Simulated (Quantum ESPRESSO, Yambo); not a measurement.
# BP (honeycomb monolayer): a self-consistent loop beyond G0W0, cycle by cycle, part 2 of 2

Aim: iterate the self-energy on BP (honeycomb monolayer) and follow the gap from cycle to cycle.

Quantum ESPRESSO 7.5 and Yambo 5.3.0; PBE and many-body steps on it, plane waves. Known limits of the many-body steps: not at the basis limit.

So far. Step 4 (G0W0): The gap on the mesh goes from 0.90 eV to 1.85 eV, a correction of +0.95 eV. Step 5 (evGW0, cycle 1): Against G0W0 in Yambo (6×6×1 mesh, 62 bands, screening to 129.3 eV, Godby-Needs plasmon pole), the gap moves by +0.218 eV.

### 6. evGW0, cycle 2

Level of this step: evGW0 on PBE, plane waves, norm-conserving pseudopotentials (Yambo).

The corrected levels of the last cycle go back in.

gw3.in reads:

```
HF_and_locXC
gw0
dyson
ppa
em1d
rim_cut
rim_w
RandQpts= 3000000
RandGvec= 100 RL
CUTGeo= "slab z"
RandGvecW= 9 RL
EXXRLvcs= 68 Ry
VXCRLvcs= 272 Ry
Chimod= "HARTREE"
% BndsRnXp
 1 | 62 |
%
NGsBlkXp= 9.5 Ry
% LongDrXp
 1 | 1 | 0 |
%
% GbndRnge
 1 | 62 |
%
DysSolver= "n"
ExtendOut
PPAPntXp= 27.21138 eV
% QPkrange
 1 | 7 | 1 | 8 |
%
GfnQPdb= "E < ./gw2_fix/ndb.QP"
```

Command:

```console
$ OMP_NUM_THREADS=1 mpirun -n 8 yambo -F gw3.in -J gw3,gw1_W -C gw3 > gw3.log
```

The log of the run:

```text
 Yambo, version 5.3.0

 [02] CORE Variables Setup
 =========================

  [... cell, symmetries and grids as in the set-up ...]

  [02.05] Energies & Occupations
  ==============================

  [X] === General ===
  [X] Electronic Temperature                        :  0.000000  0.000000 [eV K]
  [X] Bosonic    Temperature                        :  0.000000  0.000000 [eV K]
  [X] Finite Temperature mode                       : no
  [X] El. density                                   :  0.63917E+23 [cm-3]
[...]
Sx RL components                                 :   7923

  QP @ state[ 1 ] K range                          :   1   7
  QP @ state[ 1 ] b range                          :   1   8
  GF energies kind                                 : Perdew, Burke & Ernzerhof(X)+Perdew, Burke & Ernzerhof(C)+ E < ./gw1/ndb.QP + @E Fit+ E < ./gw2_fix/
  GF WF`s kind                                     : Perdew, Burke & Ernzerhof(X)+Perdew, Burke & Ernzerhof(C)
  Xs energies kind                                 : Perdew, Burke & Ernzerhof(X)+Perdew, Burke & Ernzerhof(C)
  Xs WF`s kind                                     : Perdew, Burke & Ernzerhof(X)+Perdew, Burke & Ernzerhof(C)

 [16] Game Over & Game summary
```

This step gave:

```
quasiparticle gap on the mesh                         : 2.107 eV
gap of the density functional on the mesh             : 0.8986 eV
k of the valence top                                  : 0.3333, 0.3333, 0
k of the conduction bottom                            : 0.3333, 0.3333, 0
least direct quasiparticle gap on the computed points : 2.107 eV
```

Against the cycle before, the gap moves by +0.041 eV.

The program's own table gives 2.408 eV, which is too large where the input levels are shifted: this version takes Σc at the unshifted level E₀, yet steps from the shifted one. The value above is the Newton step from E₀, E₀ + Z(Σc + Σx − Vxc), rebuilt from the printed columns.

### 7. evGW0, cycle 3

gw4.in, as its differences from gw3.in of step 6:

```diff
@@ -30,2 +30,2 @@
 %
-GfnQPdb= "E < ./gw2_fix/ndb.QP"
+GfnQPdb= "E < ./gw3_fix/ndb.QP"
```

Command:

```console
$ OMP_NUM_THREADS=1 mpirun -n 8 yambo -F gw4.in -J gw4,gw1_W -C gw4 > gw4.log
```

The log of the run:

```text
 Yambo, version 5.3.0

 [02] CORE Variables Setup
 =========================

  [... cell, symmetries and grids as in the set-up ...]

  [02.05] Energies & Occupations
  ==============================

  [X] === General ===
  [X] Electronic Temperature                        :  0.000000  0.000000 [eV K]
  [X] Bosonic    Temperature                        :  0.000000  0.000000 [eV K]
  [X] Finite Temperature mode                       : no
  [X] El. density                                   :  0.63917E+23 [cm-3]
[...]
Sx RL components                                 :   7923

  QP @ state[ 1 ] K range                          :   1   7
  QP @ state[ 1 ] b range                          :   1   8
  GF energies kind                                 : Perdew, Burke & Ernzerhof(X)+Perdew, Burke & Ernzerhof(C)+ E < ./gw1/ndb.QP + @E Fit+ E < ./gw2_fix/
  GF WF`s kind                                     : Perdew, Burke & Ernzerhof(X)+Perdew, Burke & Ernzerhof(C)
  Xs energies kind                                 : Perdew, Burke & Ernzerhof(X)+Perdew, Burke & Ernzerhof(C)
  Xs WF`s kind                                     : Perdew, Burke & Ernzerhof(X)+Perdew, Burke & Ernzerhof(C)

 [16] Game Over & Game summary
```

Numbers from this step:

* quasiparticle gap on the mesh: 2.114 eV
* gap of the density functional on the mesh: 0.8986 eV
* k of the valence top: 0.3333, 0.3333, 0
* k of the conduction bottom: 0.3333, 0.3333, 0
* least direct quasiparticle gap on the computed points: 2.114 eV

Against the cycle before, the gap moves by +0.008 eV.

The program's own table gives 2.425 eV, which is too large where the input levels are shifted: this version takes Σc at the unshifted level E₀, yet steps from the shifted one. The value above is the Newton step from E₀, E₀ + Z(Σc + Σx − Vxc), rebuilt from the printed columns.

### 8. evGW, cycle 1

This step: evGW on PBE, plane waves, norm-conserving pseudopotentials.

gw5.in, as its differences from gw4.in of step 7:

```diff
@@ -30,2 +30,3 @@
 %
-GfnQPdb= "E < ./gw3_fix/ndb.QP"
+GfnQPdb= "E < ./gw1/ndb.QP"
+XfnQPdb= "E < ./gw1/ndb.QP"
```

Command:

```console
$ OMP_NUM_THREADS=1 mpirun -n 8 yambo -F gw5.in -J gw5 -C gw5 > gw5.log
```

The log of the run:

```text
 Yambo, version 5.3.0

 [02] CORE Variables Setup
 =========================

  [... cell, symmetries and grids as in the set-up ...]

  [02.05] Energies & Occupations
  ==============================

  [X] === General ===
  [X] Electronic Temperature                        :  0.000000  0.000000 [eV K]
  [X] Bosonic    Temperature                        :  0.000000  0.000000 [eV K]
  [X] Finite Temperature mode                       : no
  [X] El. density                                   :  0.63917E+23 [cm-3]
[...]
Sx RL components                                 :   7923

  QP @ state[ 1 ] K range                          :   1   7
  QP @ state[ 1 ] b range                          :   1   8
  GF energies kind                                 : Perdew, Burke & Ernzerhof(X)+Perdew, Burke & Ernzerhof(C)+ E < ./gw1/ndb.QP + @E Fit
  GF WF`s kind                                     : Perdew, Burke & Ernzerhof(X)+Perdew, Burke & Ernzerhof(C)
  Xs energies kind                                 : Perdew, Burke & Ernzerhof(X)+Perdew, Burke & Ernzerhof(C)
  Xs WF`s kind                                     : Perdew, Burke & Ernzerhof(X)+Perdew, Burke & Ernzerhof(C)

 [18] Game Over & Game summary
```

This step gave:

```
quasiparticle gap on the mesh                         : 2.296 eV
gap of the density functional on the mesh             : 0.8986 eV
k of the valence top                                  : 0.3333, 0.3333, 0
k of the conduction bottom                            : 0.3333, 0.3333, 0
least direct quasiparticle gap on the computed points : 2.296 eV
```

Against G0W0 in Yambo (6×6×1 mesh, 62 bands, screening to 129.3 eV, Godby-Needs plasmon pole), the gap moves by +0.448 eV.

The program's own table gives 2.516 eV, which is too large where the input levels are shifted: this version takes Σc at the unshifted level E₀, yet steps from the shifted one. The value above is the Newton step from E₀, E₀ + Z(Σc + Σx − Vxc), rebuilt from the printed columns.

### 9. evGW, cycle 2

gw6.in, as its differences from gw5.in of step 8:

```diff
@@ -30,3 +30,3 @@
 %
-GfnQPdb= "E < ./gw1/ndb.QP"
-XfnQPdb= "E < ./gw1/ndb.QP"
+GfnQPdb= "E < ./gw5_fix/ndb.QP"
+XfnQPdb= "E < ./gw5_fix/ndb.QP"
```

Command:

```console
$ OMP_NUM_THREADS=1 mpirun -n 8 yambo -F gw6.in -J gw6 -C gw6 > gw6.log
```

The log of the run:

```text
 Yambo, version 5.3.0

 [02] CORE Variables Setup
 =========================

  [... cell, symmetries and grids as in the set-up ...]

  [02.05] Energies & Occupations
  ==============================

  [X] === General ===
  [X] Electronic Temperature                        :  0.000000  0.000000 [eV K]
  [X] Bosonic    Temperature                        :  0.000000  0.000000 [eV K]
  [X] Finite Temperature mode                       : no
  [X] El. density                                   :  0.63917E+23 [cm-3]
[...]
Sx RL components                                 :   7923

  QP @ state[ 1 ] K range                          :   1   7
  QP @ state[ 1 ] b range                          :   1   8
  GF energies kind                                 : Perdew, Burke & Ernzerhof(X)+Perdew, Burke & Ernzerhof(C)+ E < ./gw1/ndb.QP + @E Fit+ E < ./gw5_fix/
  GF WF`s kind                                     : Perdew, Burke & Ernzerhof(X)+Perdew, Burke & Ernzerhof(C)
  Xs energies kind                                 : Perdew, Burke & Ernzerhof(X)+Perdew, Burke & Ernzerhof(C)
  Xs WF`s kind                                     : Perdew, Burke & Ernzerhof(X)+Perdew, Burke & Ernzerhof(C)

 [18] Game Over & Game summary
```

This step gave:

```yaml
quasiparticle_gap_on_the_mesh: 2.447 eV
gap_of_the_density_functional_on_the_mesh: 0.8986 eV
k_of_the_valence_top: 0.3333, 0.3333, 0
k_of_the_conduction_bottom: 0.3333, 0.3333, 0
least_direct_quasiparticle_gap_on_the_computed_points: 2.447 eV
```

Against the cycle before, the gap moves by +0.152 eV.

The program's own table gives 2.738 eV, which is too large where the input levels are shifted: this version takes Σc at the unshifted level E₀, yet steps from the shifted one. The value above is the Newton step from E₀, E₀ + Z(Σc + Σx − Vxc), rebuilt from the printed columns.

### 10. evGW, cycle 3

gw7.in, as its differences from gw6.in of step 9:

```diff
@@ -30,3 +30,3 @@
 %
-GfnQPdb= "E < ./gw5_fix/ndb.QP"
-XfnQPdb= "E < ./gw5_fix/ndb.QP"
+GfnQPdb= "E < ./gw6_fix/ndb.QP"
+XfnQPdb= "E < ./gw6_fix/ndb.QP"
```

Command:

```console
$ OMP_NUM_THREADS=1 mpirun -n 8 yambo -F gw7.in -J gw7 -C gw7 > gw7.log
```

The log of the run:

```text
 Yambo, version 5.3.0

 [02] CORE Variables Setup
 =========================

  [... cell, symmetries and grids as in the set-up ...]

  [02.05] Energies & Occupations
  ==============================

  [X] === General ===
  [X] Electronic Temperature                        :  0.000000  0.000000 [eV K]
  [X] Bosonic    Temperature                        :  0.000000  0.000000 [eV K]
  [X] Finite Temperature mode                       : no
  [X] El. density                                   :  0.63917E+23 [cm-3]
[...]
Sx RL components                                 :   7923

  QP @ state[ 1 ] K range                          :   1   7
  QP @ state[ 1 ] b range                          :   1   8
  GF energies kind                                 : Perdew, Burke & Ernzerhof(X)+Perdew, Burke & Ernzerhof(C)+ E < ./gw1/ndb.QP + @E Fit+ E < ./gw5_fix/
  GF WF`s kind                                     : Perdew, Burke & Ernzerhof(X)+Perdew, Burke & Ernzerhof(C)
  Xs energies kind                                 : Perdew, Burke & Ernzerhof(X)+Perdew, Burke & Ernzerhof(C)
  Xs WF`s kind                                     : Perdew, Burke & Ernzerhof(X)+Perdew, Burke & Ernzerhof(C)

 [18] Game Over & Game summary
```

Numbers from this step:

```yaml
quasiparticle_gap_on_the_mesh: 2.497 eV
gap_of_the_density_functional_on_the_mesh: 0.8986 eV
k_of_the_valence_top: 0.3333, 0.3333, 0
k_of_the_conduction_bottom: 0.3333, 0.3333, 0
least_direct_quasiparticle_gap_on_the_computed_points: 2.497 eV
```

Against the cycle before, the gap moves by +0.050 eV.

The program's own table gives 2.808 eV, which is too large where the input levels are shifted: this version takes Σc at the unshifted level E₀, yet steps from the shifted one. The value above is the Newton step from E₀, E₀ + Z(Σc + Σx − Vxc), rebuilt from the printed columns.

### 11. evGW, cycle 4

gw8.in, as its differences from gw7.in of step 10:

```diff
@@ -30,3 +30,3 @@
 %
-GfnQPdb= "E < ./gw6_fix/ndb.QP"
-XfnQPdb= "E < ./gw6_fix/ndb.QP"
+GfnQPdb= "E < ./gw7_fix/ndb.QP"
+XfnQPdb= "E < ./gw7_fix/ndb.QP"
```

Command:

```console
$ OMP_NUM_THREADS=1 mpirun -n 8 yambo -F gw8.in -J gw8 -C gw8 > gw8.log
```

The log of the run:

```text
 Yambo, version 5.3.0

 [02] CORE Variables Setup
 =========================

  [... cell, symmetries and grids as in the set-up ...]

  [02.05] Energies & Occupations
  ==============================

  [X] === General ===
  [X] Electronic Temperature                        :  0.000000  0.000000 [eV K]
  [X] Bosonic    Temperature                        :  0.000000  0.000000 [eV K]
  [X] Finite Temperature mode                       : no
  [X] El. density                                   :  0.63917E+23 [cm-3]
[...]
Sx RL components                                 :   7923

  QP @ state[ 1 ] K range                          :   1   7
  QP @ state[ 1 ] b range                          :   1   8
  GF energies kind                                 : Perdew, Burke & Ernzerhof(X)+Perdew, Burke & Ernzerhof(C)+ E < ./gw1/ndb.QP + @E Fit+ E < ./gw5_fix/
  GF WF`s kind                                     : Perdew, Burke & Ernzerhof(X)+Perdew, Burke & Ernzerhof(C)
  Xs energies kind                                 : Perdew, Burke & Ernzerhof(X)+Perdew, Burke & Ernzerhof(C)
  Xs WF`s kind                                     : Perdew, Burke & Ernzerhof(X)+Perdew, Burke & Ernzerhof(C)

 [18] Game Over & Game summary
```

Numbers from this step:

- quasiparticle gap on the mesh: 2.514 eV
- gap of the density functional on the mesh: 0.8986 eV
- k of the valence top: 0.3333, 0.3333, 0
- k of the conduction bottom: 0.3333, 0.3333, 0
- least direct quasiparticle gap on the computed points: 2.514 eV

Against the cycle before, the gap moves by +0.017 eV.

The program's own table gives 2.831 eV, which is too large where the input levels are shifted: this version takes Σc at the unshifted level E₀, yet steps from the shifted one. The value above is the Newton step from E₀, E₀ + Z(Σc + Σx − Vxc), rebuilt from the printed columns.

### 12. evGW, cycle 5

gw9.in, as its differences from gw8.in of step 11:

```diff
@@ -30,3 +30,3 @@
 %
-GfnQPdb= "E < ./gw7_fix/ndb.QP"
-XfnQPdb= "E < ./gw7_fix/ndb.QP"
+GfnQPdb= "E < ./gw8_fix/ndb.QP"
+XfnQPdb= "E < ./gw8_fix/ndb.QP"
```

Command:

```console
$ OMP_NUM_THREADS=1 mpirun -n 8 yambo -F gw9.in -J gw9 -C gw9 > gw9.log
```

The log of the run:

```text
 Yambo, version 5.3.0

 [02] CORE Variables Setup
 =========================

  [... cell, symmetries and grids as in the set-up ...]

  [02.05] Energies & Occupations
  ==============================

  [X] === General ===
  [X] Electronic Temperature                        :  0.000000  0.000000 [eV K]
  [X] Bosonic    Temperature                        :  0.000000  0.000000 [eV K]
  [X] Finite Temperature mode                       : no
  [X] El. density                                   :  0.63917E+23 [cm-3]
[...]
Sx RL components                                 :   7923

  QP @ state[ 1 ] K range                          :   1   7
  QP @ state[ 1 ] b range                          :   1   8
  GF energies kind                                 : Perdew, Burke & Ernzerhof(X)+Perdew, Burke & Ernzerhof(C)+ E < ./gw1/ndb.QP + @E Fit+ E < ./gw5_fix/
  GF WF`s kind                                     : Perdew, Burke & Ernzerhof(X)+Perdew, Burke & Ernzerhof(C)
  Xs energies kind                                 : Perdew, Burke & Ernzerhof(X)+Perdew, Burke & Ernzerhof(C)
  Xs WF`s kind                                     : Perdew, Burke & Ernzerhof(X)+Perdew, Burke & Ernzerhof(C)

 [18] Game Over & Game summary
```

This step gave:

| Property | Result |
| --- | --- |
| quasiparticle gap on the mesh | 2.519 eV |
| gap of the density functional on the mesh | 0.8986 eV |
| k of the valence top | 0.3333, 0.3333, 0 |
| k of the conduction bottom | 0.3333, 0.3333, 0 |
| least direct quasiparticle gap on the computed points | 2.519 eV |

Against the cycle before, the gap moves by +0.006 eV.

The program's own table gives 2.839 eV, which is too large where the input levels are shifted: this version takes Σc at the unshifted level E₀, yet steps from the shifted one. The value above is the Newton step from E₀, E₀ + Z(Σc + Σx − Vxc), rebuilt from the printed columns.

### 13. The runs together

| run | mesh | bands | screening cutoff (eV) | DFT gap (eV) | gap on the mesh (eV) | direct (eV) |
| --- | --- | --- | --- | --- | --- | --- |
| G0W0 | 6×6×1 | 62 | 129.3 | 0.899 | 1.847 | 1.847 |
| evGW0, cycle 1 | 6×6×1 | 62 | 129.3 | 0.899 | 2.066 | 2.066 |
| evGW0, cycle 2 | 6×6×1 | 62 | 129.3 | 0.899 | 2.107 | 2.107 |
| evGW0, cycle 3 | 6×6×1 | 62 | 129.3 | 0.899 | 2.114 | 2.114 |
| evGW, cycle 1 | 6×6×1 | 62 | 129.3 | 0.899 | 2.296 | 2.296 |
| evGW, cycle 2 | 6×6×1 | 62 | 129.3 | 0.899 | 2.447 | 2.447 |
| evGW, cycle 3 | 6×6×1 | 62 | 129.3 | 0.899 | 2.497 | 2.497 |
| evGW, cycle 4 | 6×6×1 | 62 | 129.3 | 0.899 | 2.514 | 2.514 |
| evGW, cycle 5 | 6×6×1 | 62 | 129.3 | 0.899 | 2.519 | 2.519 |

### 14. Summary of results

```yaml
g0w0: 1.847 eV
evgw0_cycle_1: 2.066 eV
evgw0_cycle_2: 2.107 eV
evgw0_cycle_3: 2.114 eV
evgw_cycle_1: 2.296 eV
evgw_cycle_2: 2.447 eV
evgw_cycle_3: 2.497 eV
evgw_cycle_4: 2.514 eV
evgw_cycle_5: 2.519 eV
known_limits: not at the basis limit
```

evGW0 ends at 2.11 eV, +0.27 eV from G0W0, after 3 cycles; the last moved the gap by 0.008 eV. evGW ends at 2.52 eV, +0.67 eV from G0W0, after 5 cycles; the last moved the gap by 0.006 eV. Bands and cutoff are finite, so the gap is not at the basis limit. The miss can reach some tenths of an eV and take either sign; the mesh is an error of its own.

[Paths, hosts, dates, memory and timing lines, banners, echoed tables and standing remarks are left out of the program output.]

[Logs are printed without paths, hosts, clocks, repeated set-up lines and the standing remarks that a program may print on its own settings, such as how far it seeks lower states.]

[Runs of the session that timed out or met a known fault of the program may be left out.]

[Hosts, paths, dates, database ids (printed as entryN), source tags and the programs' standing remarks are cut or masked in the printed files.]
